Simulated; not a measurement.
Computed results, one entry a study.

```
The 3-layer arsenene (AB) between two gates
1.0
     3.63578    0.00000    0.00000
    -1.81789    3.14868    0.00000
     0.00000    0.00000   50.11639
As
6
Direct
  0.66667 0.33333 0.40107
  0.33333 0.66667 0.42812
  0.00000 0.00000 0.47294
  0.66667 0.33333 0.50000
  0.66667 0.33333 0.57141
  0.33333 0.66667 0.59893
# method: plane-wave DFT, PBE-D3(BJ), built-in PAW (set soft_1); PAW set soft_1 (and 2 further levels or steps)
# program: unnamed code
# settings of one run: cutoff 420 eV, 48×48×1 k-mesh, Fermi-Dirac occupations, smearing width 0.02585 eV, 3 layers, stack 3-layer arsenene (AB), gates two, opposite, displacement field 0, PAW set soft 1, distance from the layer to a gate 5 Å
# cost: 9 runs, 54 min in all on 4 threads of Arm Neoverse V1, shared host (the runs of this entry)
# notes: The program’s warnings: xc potential rough in thin density. Spin-orbit coupling is left out.
# gap with uncharged gates: none
# electrostatic distance between the gates: 8.08 Å
# geometric distance between the gates: 19.9 Å
# gap at 3.62 V/nm: none
```

[Logs are printed without paths, hosts, clocks, repeated set-up lines and the standing remarks that a program may print on its own settings, such as how far it seeks lower states.]

[Hosts, paths, dates, database ids (printed as entryN), source tags and the programs' standing remarks are cut or masked in the printed files.]

[Maps of the electrostatic potential energy from the program leave out the sawtooth potential of an applied field or a dipole correction, so their vacuum need not be flat; planar profiles and work functions include it.]
